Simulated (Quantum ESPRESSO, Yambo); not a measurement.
An input for Yambo 5.3.0 (WSeS (2H monolayer (Janus))):

```
optics
bss
bse
em1s
dipoles
rim_cut
rim_w
RandQpts= 3000000
RandGvec= 100 RL
CUTGeo= "slab z"
RandGvecW= 9 RL
Chimod= "HARTREE"
BSKmod= "SEX"
BSEmod= "resonant"
BSSmod= "d"
BSENGexx= 1 RL
BSENGBlk= 4 Ry
% BSEQptR
 1 | 1 |
%
% BSEBands
 20 | 24 |
%
% BEnRange
 0 | 5 | eV
%
% BDmRange
 0.05 | 0.05 | eV
%
BEnSteps= 101
% BLongDir
 1 | 0 | 0 |
%
% BndsRnXs
 14 | 39 |
%
NGsBlkXs= 4 Ry
% LongDrXs
 1 | 1 | 0 |
%
% KfnQP_E
 0.973 | 1.0 | 1.0 |
%
WRbsWF
FFTGvecs= 47 Ry
```

```sh
OMP_NUM_THREADS=2 mpirun -n 2 yambo -F bse15.in -J bse15,bse14_W -C bse15 > bse15.log
```

The stored states that it reads are on a 24×24×1 mesh. The cell holds 3 atoms: 1 W, 1 S and 1 Se. Cell: a = 3.253 Å, b = 3.253 Å, c = 16.000 Å, α = 90.0°, β = 90.0°, γ = 120.0°. Vacuum lies along c.

Question: Estimate wall time and host memory on 2 MPI ranks of Arm Neoverse V2, shared host.

It took 2.4 min; on shared hardware allow 72 s to 4.8 min. Peak host memory was 1.3 GiB.

The kernel grows as the square of the matrix size, and full diagonalisation as its cube.

[Paths, hosts, dates, memory and timing lines, banners, echoed tables and standing remarks are left out of the program output.]

[Logs are printed without paths, hosts, clocks, repeated set-up lines and the standing remarks that a program may print on its own settings, such as how far it seeks lower states.]

[Runs of the session that timed out or met a known fault of the program may be left out.]

[Hosts, paths, dates, database ids (printed as entryN), source tags and the programs' standing remarks are cut or masked in the printed files.]

[This study's Quantum ESPRESSO runs used version 7.5.]
